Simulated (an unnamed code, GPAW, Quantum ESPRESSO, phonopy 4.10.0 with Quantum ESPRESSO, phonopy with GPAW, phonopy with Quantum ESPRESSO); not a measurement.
**Y3Sc (Pm-3m): frozen phonons in the unit cell**

Aim: the zone-centre modes of Y3Sc (Pm-3m) from the forces on displaced atoms, in more than one program.

Program: Quantum ESPRESSO 7.5. Level of theory: DFT PBEsol, scalar-relativistic, plane waves, PseudoDojo norm-conserving pseudopotentials (first level). Results are calculated unless marked as measured.

The structure was built from a prototype and need not be the compound's stable phase.

### 1. Set-up

Symmetry: Pm-3m, No. 221, cubic system. Conventional cell: a = 4.837 Å, b = 4.837 Å, c = 4.837 Å, α = 90.00°, β = 90.00°, γ = 90.00°. Nearest to Y lie 4 Sc at 3.42 Å and 8 Y at 3.42 Å. Nearest to Sc lie 12 Y at 3.42 Å. Farther neighbours are not listed.

As a file:

```cif
data_structure
_symmetry_space_group_name_H-M 'P 1'
_symmetry_Int_Tables_number 1
_cell_length_a 4.8369
_cell_length_b 4.8369
_cell_length_c 4.8369
_cell_angle_alpha 90.000
_cell_angle_beta 90.000
_cell_angle_gamma 90.000
_cell_volume 113.16
loop_
_atom_site_label
_atom_site_type_symbol
_atom_site_fract_x
_atom_site_fract_y
_atom_site_fract_z
_atom_site_occupancy
Y1 Y 0.00000 0.50000 0.50000 1
Y2 Y 0.50000 0.50000 0.00000 1
Y3 Y 0.50000 0.00000 0.50000 1
Sc4 Sc 0.00000 0.00000 0.00000 1
```

### 2. A first look

A cheap run with smearing and empty bands tells whether the crystal has a gap, which sets the smearing width and the k meshes later on.

This step: DFT PBEsol, scalar-relativistic, plane waves, PAW; PAW set soft_1 (unnamed code).

input.yaml reads:

```yaml
crystal:
  lattice:
    - [4.83689, 0.0, 0.0]
    - [0.0, 4.83689, 0.0]
    - [0.0, 0.0, 4.83689]
  atoms:
    - { symbol: "Y", position: [0.0, 0.5, 0.5] }
    - { symbol: "Y", position: [0.5, 0.5, 0.0] }
    - { symbol: "Y", position: [0.5, 0.0, 0.5] }
    - { symbol: Sc, position: [0.0, 0.0, 0.0] }
kpoints:
  mp_grid: { grid: [4, 4, 4] }
hamiltonian:
  xc: pbesol
  pseudopotentials: { kind: paw, paw: { folder: soft_1 }, xc_functional: pbe }
scf:
  occupations: { method: gaussian, width: 0.1 }
output:
  forces: true
  stress: true
  eigenvalues: true
```

Command:

```console
$ dft run input.yaml --threads 4 --pin off --max-ram 9216MiB --backend cpu --events-out ev --progress --plain --runs-dir out
```

Numbers of over 12 decimals in the logs are rounded to 6 here.

Log:

```text
Engine: dft, aarch64-unknown-linux-gnu
Pseudopotentials: kind: paw
Pseudopotential: Y, paw, valence charge 11, recommended cutoff 420 eV (normal), soft_1/Y.paw
Pseudopotential: Sc, paw, valence charge 11, recommended cutoff 420 eV (normal), soft_1/Sc.paw
Functional definition: PBEsol
  exchange = pbesol_x
  correlation = pbesol_c
Crystal: 4 atoms, lattice volume = 113.161 Å³
Basis set: ecut = 420 eV, 2205 PW (Γ), exchange–correlation on 72×72×72 points (8 copies of the dense FFT grid, shifted against one another)
Bands: 27, of which v1, the nominal top of the filled ones, is band 22 counted from 1 (21 counted from 0)
Symmetry: 48 space group operations
Space group: Pm-3m (ITA 221), of the structure as read, at distance tolerance 4.8e-5 Å
k-points: 10 of 64
Non-local potential: Y, projectors of the file, l = 0: 3, l = 1: 2, l = 2: 2, l = 3: 1
Non-local potential: Sc, projectors of the file, l = 0: 3, l = 1: 2, l = 2: 3, l = 3: 1
[...]
Σ components = -13496.475416   (vs F -13496.475416, Δ=0.00e0)
--- Forces (eV/Å), atoms counted from 1 ---
  atom   1  Y      0.00000000     0.00000000     0.00000000
  atom   2  Y      0.00000000    -0.00000000    -0.00000000
  atom   3  Y      0.00000000    -0.00000000     0.00000000
  atom   4  Sc    -0.00000000     0.00000000     0.00000000
  max |Σ_I F_I| component: 7.56e-29 eV/Å
--- Stress (GPa, compression-positive) ---
        1.184398       0.000000       0.000000
        0.000000       1.184398       0.000000
        0.000000       0.000000       1.184398
  P = ⅓ Tr σ = 1.1844 GPa (11.844 kbar)
--- Band table (eV; the first three rows and the last of 10) ---
  k-point 0: bands = [... 18 lower, 8.5173, 8.5173, 9.2778, 9.2778, 9.2778, 11.9635, 11.9635, 11.9635, ... 1 higher]
  k-point 1: bands = [... 18 lower, 8.6730, 8.9761, 9.5668, 9.5977, 9.5977, 11.4131, 11.7441, 11.7441, ... 1 higher]
  k-point 2: bands = [... 18 lower, 9.2223, 9.6141, 10.3272, 10.3577, 10.3577, 10.4167, 10.6446, 10.6446, ... 1 higher]
  k-point 9: bands = [... 18 lower, 8.3205, 8.3205, 10.9130, 10.9130, 10.9130, 11.3709, 11.6376, 11.6376, ... 1 higher]
[key lines of the parts left out:]
SCF converged after 8 iterations
Free energy (F): -13496.475416 eV
Fermi energy:    10.229653 eV
```

Elapsed: 0.65 s, on 4 threads of Arm Neoverse V2, shared host; peak memory 0.4 GiB.

Numbers from this step:

```yaml
pressure: 1.184 GPa
volume_per_atom: 28.29 Å³
gap_on_the_k_mesh: 0 eV
```

No gap opens on this mesh, so smearing is kept; the start stands at 1.2 GPa.

### 3. Relaxing the cell, Quantum ESPRESSO PBEsol

A level has its own equilibrium cell, which is sought here; levels that aren't relaxed below take the first one's cell. Plane waves with PseudoDojo NC potentials: the basis doesn't move with the atoms and converges with the cutoff.

This step: DFT PBEsol, scalar-relativistic, plane waves, PseudoDojo norm-conserving pseudopotentials (Quantum ESPRESSO 7.5).

relax.py reads:

```python
import os
import numpy as np
from ase.io import read, write
from ase.calculators.espresso import Espresso, EspressoProfile
from ase.constraints import FixSymmetry
from ase.optimize import BFGS
from ase.filters import FrechetCellFilter

def calculator(label):
    return Espresso(profile=EspressoProfile(command='mpirun -n 4 pw.x -nk 4', pseudo_dir=os.path.abspath('pseudo')), directory=label,
                    pseudopotentials={'Y': 'Y.upf', 'Sc': 'Sc.upf'}, kpts=(10, 10, 10),
                    input_data=dict(ecutwfc=81.0, ecutrho=324.0, occupations='smearing', smearing='fd', degauss=0.00735, conv_thr=1e-10,
                                    mixing_beta=0.7, electron_maxstep=200, tprnfor=True, tstress=True, disk_io='none'))

atoms = read('POSCAR')
atoms.set_constraint(FixSymmetry(atoms, symprec=1e-3))
atoms.calc = calculator('relax')
opt = BFGS(FrechetCellFilter(atoms), trajectory='relax.traj')
if not opt.run(fmax=0.002, steps=80):
    raise RuntimeError('relaxation not converged')
print('cell', atoms.cell.cellpar().round(4), 'volume per atom', round(atoms.get_volume() / len(atoms), 4))
```

POSCAR reads:

```
Y  Sc
 1.0000000000000000
     4.8368900000000004    0.0000000000000000    0.0000000000000000
     0.0000000000000000    4.8368900000000004    0.0000000000000000
     0.0000000000000000    0.0000000000000000    4.8368900000000004
 Y   Sc 
   3   1
Direct
  0.0000000000000000  0.5000000000000000  0.5000000000000000
  0.5000000000000000  0.5000000000000000  0.0000000000000000
  0.5000000000000000  0.0000000000000000  0.5000000000000000
  0.0000000000000000  0.0000000000000000  0.0000000000000000
```

Command:

```console
$ python relax.py
```

Log:

```text
[clock times left out]
Step          Energy          fmax
BFGS:    0    -4644.112675        0.212761
BFGS:    1    -4644.114538        0.194294
BFGS:    2    -4644.124062        0.003467
BFGS:    3    -4644.124067        0.000053
cell [ 4.8801  4.8801  4.8801 90.     90.     90.    ] volume per atom 29.0559
```

The steps of the relaxation:

| step | energy less that of the first step (eV) | volume (Å³) |
| --- | --- | --- |
| 1 | 0.0000 | 113.16 |
| 2 | -0.0019 | 113.42 |
| 3 | -0.0114 | 116.17 |
| 4 | -0.0114 | 116.22 |

| conventional cell, symmetrised | before | after | change |
| --- | --- | --- | --- |
| a (Å) | 4.837 | 4.880 | +0.9 % |
| b (Å) | 4.837 | 4.880 | +0.9 % |
| c (Å) | 4.837 | 4.880 | +0.9 % |
| volume (Å³/atom) | 28.29 | 29.06 | +2.7 % |

Final coordinates:

```
Y Sc
1.0
     4.88013    0.00000    0.00000
     0.00000    4.88013    0.00000
     0.00000    0.00000    4.88013
Y Sc
3 1
Direct
  0.00000 0.50000 0.50000
  0.50000 0.50000 0.00000
  0.50000 0.00000 0.50000
  0.00000 0.00000 0.00000
```

Numbers from this step:

| Item | Value |
| --- | --- |
| volume per atom | 29.06 Å³ |

The cutoff is raised for this step, since the stress converges more slowly than the forces and a low one would shrink the cell.

### 4. Forces on displaced atoms, Quantum ESPRESSO PBEsol (own cell)

At the zone centre all cells move alike, so single atoms of the unit cell are moved, by 0.03 Å along the few directions that symmetry leaves unlike.

forces.py reads:

```python
import os
import numpy as np
from ase.io import read, write
from ase.calculators.espresso import Espresso, EspressoProfile
from glob import glob

def calculator(label):
    return Espresso(profile=EspressoProfile(command='mpirun -n 4 pw.x -nk 4', pseudo_dir=os.path.abspath('pseudo')), directory=label,
                    pseudopotentials={'Y': 'Y.upf', 'Sc': 'Sc.upf'}, kpts=(10, 10, 10),
                    input_data=dict(ecutwfc=70.0, ecutrho=280.0, occupations='smearing', smearing='fd', degauss=0.00735, conv_thr=1e-10,
                                    mixing_beta=0.7, electron_maxstep=200, tprnfor=True, tstress=False, disk_io='none'))

forces = []
for name in sorted(glob('POSCAR-*')):
    atoms = read(name, format='vasp')
    atoms.calc = calculator(name.replace('POSCAR', 'disp'))
    forces.append(atoms.get_forces())
    print(name, 'energy', round(atoms.get_potential_energy(), 6), 'eV  largest force', round(float(abs(forces[-1]).max()), 5), 'eV/A', flush=True)
np.save('forces.npy', np.array(forces))
```

POSCAR reads:

```
Y  Sc
 1.0000000000000000
     4.8801281999999970    0.0000000000000000    0.0000000000000000
     0.0000000000000000    4.8801281999999970    0.0000000000000000
     0.0000000000000000    0.0000000000000000    4.8801281999999970
 Y   Sc 
   3   1
Direct
  0.0000000000000000  0.5000000000000000  0.5000000000000000
  0.5000000000000000  0.5000000000000000  0.0000000000000000
  0.5000000000000000  0.0000000000000000  0.5000000000000000
  0.0000000000000000  0.0000000000000000  0.0000000000000000
```

displace.py reads:

```python
import phonopy
from phonopy.interface.calculator import read_crystal_structure, write_supercells_with_displacements

cell, info = read_crystal_structure('POSCAR', interface_mode='vasp')
ph = phonopy.Phonopy(cell, supercell_matrix=[1, 1, 1], primitive_matrix='P')
ph.generate_displacements(distance=0.03)
write_supercells_with_displacements('vasp', ph.supercell, ph.supercells_with_displacements)
ph.save('phonopy_disp.yaml')
print(len(ph.supercells_with_displacements), 'displaced supercells of', len(ph.supercell), 'atoms')
```

Command:

```console
$ python displace.py
$ python forces.py
```

Log:

```text
POSCAR-001 energy -4644.117017 eV  largest force 0.1118 eV/A
POSCAR-002 energy -4644.117416 eV  largest force 0.11524 eV/A
```

The largest force component is 0.12 eV/Å.

### 5. Force constants by phonopy, Quantum ESPRESSO PBEsol (own cell)

Forces over shifts give the constants, symmetry fills in the rest, and the drift of the forces is removed so that the acoustic modes vanish at Γ.

phonons.py reads:

```python
import numpy as np
import phonopy

ph = phonopy.load('phonopy_disp.yaml', produce_fc=False, is_nac=False)
f = np.load('forces.npy')
ph.forces = f - f.mean(axis=1, keepdims=True)
ph.produce_force_constants()
ph.symmetrize_force_constants()
ph.run_qpoints([[0, 0, 0]])
print('THz', np.round(ph.qpoints.frequencies[0], 3))
ph.set_irreps([0, 0, 0], degeneracy_tolerance=0.05)
ph.show_irreps()
```

Command:

```console
$ python phonons.py
```

Log:

```text
THz [-0.    -0.     0.     3.887  3.887  3.887  4.238  4.238  4.238  5.021
  5.021  5.021]

-------------------------------
  Irreducible representations
-------------------------------
q-point: [0. 0. 0.]
Point group: m-3m
Point group at q-point: m-3m

Original rotation matrices:

     1         2         3         4         5         6
 --------  --------  --------  --------  --------  --------
  1  0  0  -1  0  0   0 -1  0   0  1  0  -1  0  0   1  0  0
  0  1  0   0 -1  0   1  0  0  -1  0  0   0 -1  0   0  1  0
  0  0  1   0  0 -1   0  0  1   0  0 -1   0  0  1   0  0 -1

     7         8         9        10        11        12
 --------  --------  --------  --------  --------  --------
  0  1  0   0 -1  0   1  0  0  -1  0  0   0 -1  0   0  1  0
 -1  0  0   1  0  0   0 -1  0   0  1  0  -1  0  0   1  0  0
  0  0  1   0  0 -1   0  0 -1   0  0  1   0  0 -1   0  0  1

    13        14        15        16        17        18
 --------  --------  --------  --------  --------  --------
 -1  0  0   1  0  0   0  1  0   0 -1  0   0  0  1   0  0 -1
  0  1  0   0 -1  0   1  0  0  -1  0  0   1  0  0  -1  0  0
  0  0 -1   0  0  1   0  0 -1   0  0  1   0  1  0   0 -1  0

    19        20        21        22        23        24
 --------  --------  --------  --------  --------  --------
  0  0  1   0  0 -1   0  0  1   0  0 -1   0  0  1   0  0 -1
  0 -1  0   0  1  0  -1  0  0   1  0  0   0  1  0   0 -1  0
  1  0  0  -1  0  0   0 -1  0   0  1  0  -1  0  0   1  0  0

    25        26        27        28        29        30
 --------  --------  --------  --------  --------  --------
  0  0 -1   0  0  1   0  0 -1   0  0  1   0  0 -1   0  0  1
  1  0  0  -1  0  0   0 -1  0   0  1  0  -1  0  0   1  0  0
  0 -1  0   0  1  0  -1  0  0   1  0  0   0  1  0   0 -1  0

    31        32        33        34        35        36
 --------  --------  --------  --------  --------  --------
  0  0 -1   0  0  1   0  1  0   0 -1  0   1  0  0  -1  0  0
[...]
37        38        39        40        41        42
 --------  --------  --------  --------  --------  --------
[...]
43        44        45        46        47        48
 --------  --------  --------  --------  --------  --------
[...]
Transformation matrix:

 1.000  0.000  0.000
 0.000  1.000  0.000
 0.000  0.000  1.000

Rotation matrices after transformation matrix:

     E         i        C4        S4       C4^2       sgh
 --------  --------  --------  --------  --------  --------
[...]
C4        S4       C4^2       sgh       C2        sgd
 --------  --------  --------  --------  --------  --------
[...]
C4^2       sgh       C2        sgd       C3        S6
 --------  --------  --------  --------  --------  --------
[...]
C2        sgd       C3        S6        C4        S4
 --------  --------  --------  --------  --------  --------
[...]
C3        S6        C2        sgd       C3        S6
 --------  --------  --------  --------  --------  --------
[...]
C4        S4        C3        S6        C4        S4
 --------  --------  --------  --------  --------  --------
[...]
0  1  0   0 -1  0   0  0  1   0  0 -1   0  0  1   0  0 -1
  1  0  0  -1  0  0   1  0  0  -1  0  0   0 -1  0   0  1  0

    C3        S6        C2        sgd       C3        S6
 --------  --------  --------  --------  --------  --------
  0 -1  0   0  1  0  -1  0  0   1  0  0   0 -1  0   0  1  0
  0  0  1   0  0 -1   0  0  1   0  0 -1   0  0 -1   0  0  1
 -1  0  0   1  0  0   0  1  0   0 -1  0   1  0  0  -1  0  0

    C2        sgd       C3        S6        C4        S4
 --------  --------  --------  --------  --------  --------
 -1  0  0   1  0  0   0  1  0   0 -1  0   1  0  0  -1  0  0
  0  0 -1   0  0  1   0  0 -1   0  0  1   0  0 -1   0  0  1
  0 -1  0   0  1  0  -1  0  0   1  0  0   0  1  0   0 -1  0

Character table:

  1 (  -0.000): T1u
    ( 3,   0.0) ( 3, 180.0) ( 1,   0.0) ( 1, 180.0) ( 1, 180.0) ( 1,   0.0)
    ( 1,   0.0) ( 1, 180.0) ( 1, 180.0) ( 1,   0.0) ( 1, 180.0) ( 1,   0.0)
    ( 1, 180.0) ( 1,   0.0) ( 1, 180.0) ( 1,   0.0) ( 0,   0.0) ( 0,   0.0)
    ( 1, 180.0) ( 1,   0.0) ( 0,   0.0) ( 0,   0.0) ( 1,   0.0) ( 1, 180.0)
    ( 0,   0.0) ( 0,   0.0) ( 1, 180.0) ( 1,   0.0) ( 0,   0.0) ( 0,   0.0)
    ( 1,   0.0) ( 1, 180.0) ( 0,   0.0) ( 0,   0.0) ( 1,   0.0) ( 1, 180.0)
    ( 0,   0.0) ( 0,   0.0) ( 1, 180.0) ( 1,   0.0) ( 0,   0.0) ( 0,   0.0)
    ( 1, 180.0) ( 1,   0.0) ( 0,   0.0) ( 0,   0.0) ( 1,   0.0) ( 1, 180.0)

  4 (   3.887): T2u
    ( 3,   0.0) ( 3, 180.0) ( 1, 180.0) ( 1,   0.0) ( 1, 180.0) ( 1,   0.0)
    ( 1, 180.0) ( 1,   0.0) ( 1, 180.0) ( 1,   0.0) ( 1,   0.0) ( 1, 180.0)
    ( 1, 180.0) ( 1,   0.0) ( 1,   0.0) ( 1, 180.0) ( 0,   0.0) ( 0,   0.0)
    ( 1,   0.0) ( 1, 180.0) ( 0,   0.0) ( 0,   0.0) ( 1, 180.0) ( 1,   0.0)
    ( 0,   0.0) ( 0,   0.0) ( 1,   0.0) ( 1, 180.0) ( 0,   0.0) ( 0,   0.0)
    ( 1, 180.0) ( 1,   0.0) ( 0,   0.0) ( 0,   0.0) ( 1, 180.0) ( 1,   0.0)
    ( 0,   0.0) ( 0,   0.0) ( 1,   0.0) ( 1, 180.0) ( 0,   0.0) ( 0,   0.0)
    ( 1,   0.0) ( 1, 180.0) ( 0,   0.0) ( 0,   0.0) ( 1, 180.0) ( 1,   0.0)

  7 (   4.238): T1u
[...]
10 (   5.021): T1u
    ( 3,   0.0) ( 3, 180.0) ( 1,   0.0) ( 1, 180.0) ( 1, 180.0) ( 1,   0.0)
    ( 1,   0.0) ( 1, 180.0) ( 1, 180.0) ( 1,   0.0) ( 1, 180.0) ( 1,   0.0)
    ( 1, 180.0) ( 1,   0.0) ( 1, 180.0) ( 1,   0.0) ( 0,   0.0) ( 0,   0.0)
    ( 1, 180.0) ( 1,   0.0) ( 0,   0.0) ( 0,   0.0) ( 1,   0.0) ( 1, 180.0)
    ( 0,   0.0) ( 0,   0.0) ( 1, 180.0) ( 1,   0.0) ( 0,   0.0) ( 0,   0.0)
    ( 1,   0.0) ( 1, 180.0) ( 0,   0.0) ( 0,   0.0) ( 1,   0.0) ( 1, 180.0)
    ( 0,   0.0) ( 0,   0.0) ( 1, 180.0) ( 1,   0.0) ( 0,   0.0) ( 0,   0.0)
    ( 1, 180.0) ( 1,   0.0) ( 0,   0.0) ( 0,   0.0) ( 1,   0.0) ( 1, 180.0)
```

Worked out from the results:

```yaml
highest_optical_zone_centre_mode_no_lo_to_term: 167.5 cm⁻¹
lowest_optical_zone_centre_mode: 129.7 cm⁻¹
```

No LO-TO term; unit eigenvectors of the mass-weighted matrix. The modes at Γ (shares of kinetic energy by element, %):

| mode | frequency (cm⁻¹) | symmetry | Y % | Sc % |
| --- | --- | --- | --- | --- |
| 1 | 0.0 | T1u | 86 | 14 |
| 2 | 0.0 | T1u | 86 | 14 |
| 3 | 0.0 | T1u | 86 | 14 |
| 4 | 129.7 | T2u | 100 | 0 |
| 5 | 129.7 | T2u | 100 | 0 |
| 6 | 129.7 | T2u | 100 | 0 |
| 7 | 141.4 | T1u | 91 | 9 |
| 8 | 141.4 | T1u | 91 | 9 |
| 9 | 141.4 | T1u | 91 | 9 |
| 10 | 167.5 | T1u | 24 | 76 |
| 11 | 167.5 | T1u | 24 | 76 |
| 12 | 167.5 | T1u | 24 | 76 |

Displacements in mode 6 (129.7 cm⁻¹), the largest set to 1:
```
Y1   0.00 -0.10  1.00
Y2   0.14  0.10  0.00
Y3  -0.14  0.00 -1.00
Sc4  0.00  0.00  0.00
```

Displacements in mode 11 (167.5 cm⁻¹), the largest set to 1:
```
Y1  -0.39  0.01  0.00
Y2  -0.06  0.01 -0.01
Y3  -0.06  0.04  0.00
Sc4  1.00 -0.09  0.03
```

The lowest optical mode at Γ lies at 130 cm⁻¹.

### 6. Relaxing the cell, GPAW LDA

A level has its own equilibrium cell, which is sought here; levels that aren't relaxed below take the first one's cell. Plane waves don't move with the atoms and converge with the cutoff; the PAW setups add fixed atomic parts.

This step: DFT LDA, scalar-relativistic, plane waves, GPAW PAW setups (GPAW 26.7.0).

relax.py reads:

```python
import os
import numpy as np
from ase.io import read, write
from gpaw import GPAW, PW, FermiDirac
from ase.constraints import FixSymmetry
from ase.optimize import BFGS
from ase.filters import FrechetCellFilter

def calculator(label):
    return GPAW(mode=PW(650), xc='LDA', kpts={'size': (10, 10, 10), 'gamma': True}, occupations=FermiDirac(0.1),
                convergence={'forces': 1e-4, 'density': 1e-7}, maxiter=200, txt=label + '.txt')

atoms = read('POSCAR')
atoms.set_constraint(FixSymmetry(atoms, symprec=1e-3))
atoms.calc = calculator('relax')
opt = BFGS(FrechetCellFilter(atoms), trajectory='relax.traj')
if not opt.run(fmax=0.002, steps=80):
    raise RuntimeError('relaxation not converged')
print('cell', atoms.cell.cellpar().round(4), 'volume per atom', round(atoms.get_volume() / len(atoms), 4))
```

POSCAR is that of step 4.

Command:

```console
$ mpirun -n 4 gpaw python relax.py
```

Log:

```text
[clock times left out]
Step          Energy          fmax
BFGS:    0      -20.849465        0.387529
BFGS:    1      -20.855571        0.355833
BFGS:    2      -20.887257        0.011718
BFGS:    3      -20.887317        0.000335
cell [ 4.8006  4.8006  4.8006 90.     90.     90.    ] volume per atom 27.6587
cell [ 4.8006  4.8006  4.8006 90.     90.     90.    ] volume per atom 27.6587
cell [ 4.8006  4.8006  4.8006 90.     90.     90.    ] volume per atom 27.6587
cell [ 4.8006  4.8006  4.8006 90.     90.     90.    ] volume per atom 27.6587
```

The steps of the relaxation:

| step | energy less that of the first step (eV) | volume (Å³) |
| --- | --- | --- |
| 1 | 0.0000 | 116.22 |
| 2 | -0.0061 | 115.74 |
| 3 | -0.0378 | 110.47 |
| 4 | -0.0379 | 110.63 |

| conventional cell, symmetrised | before | after | change |
| --- | --- | --- | --- |
| a (Å) | 4.880 | 4.801 | -1.6 % |
| b (Å) | 4.880 | 4.801 | -1.6 % |
| c (Å) | 4.880 | 4.801 | -1.6 % |
| volume (Å³/atom) | 29.06 | 27.66 | -4.8 % |

Final coordinates:

```cif
data_structure
_symmetry_space_group_name_H-M 'P 1'
_symmetry_Int_Tables_number 1
_cell_length_a 4.8006
_cell_length_b 4.8006
_cell_length_c 4.8006
_cell_angle_alpha 90.000
_cell_angle_beta 90.000
_cell_angle_gamma 90.000
_cell_volume 110.63
loop_
_atom_site_label
_atom_site_type_symbol
_atom_site_fract_x
_atom_site_fract_y
_atom_site_fract_z
_atom_site_occupancy
Y1 Y 0.00000 0.50000 0.50000 1
Y2 Y 0.50000 0.50000 0.00000 1
Y3 Y 0.50000 0.00000 0.50000 1
Sc4 Sc 0.00000 0.00000 0.00000 1
```

Numbers from this step:

```yaml
volume_per_atom: 27.66 Å³
```

Its volume is 4.8 % below that of the first level. The cutoff is raised for this step, since the stress converges more slowly than the forces and a low one would shrink the cell.

[end of part 1 of 2]

[Host names and launcher messages were left out of these logs when they were recorded.]

[Logs are printed without paths, hosts, clocks, repeated set-up lines and the standing remarks that a program may print on its own settings, such as how far it seeks lower states.]

[Hosts, paths, dates, database ids (printed as entryN), source tags and the programs' standing remarks are cut or masked in the printed files.]
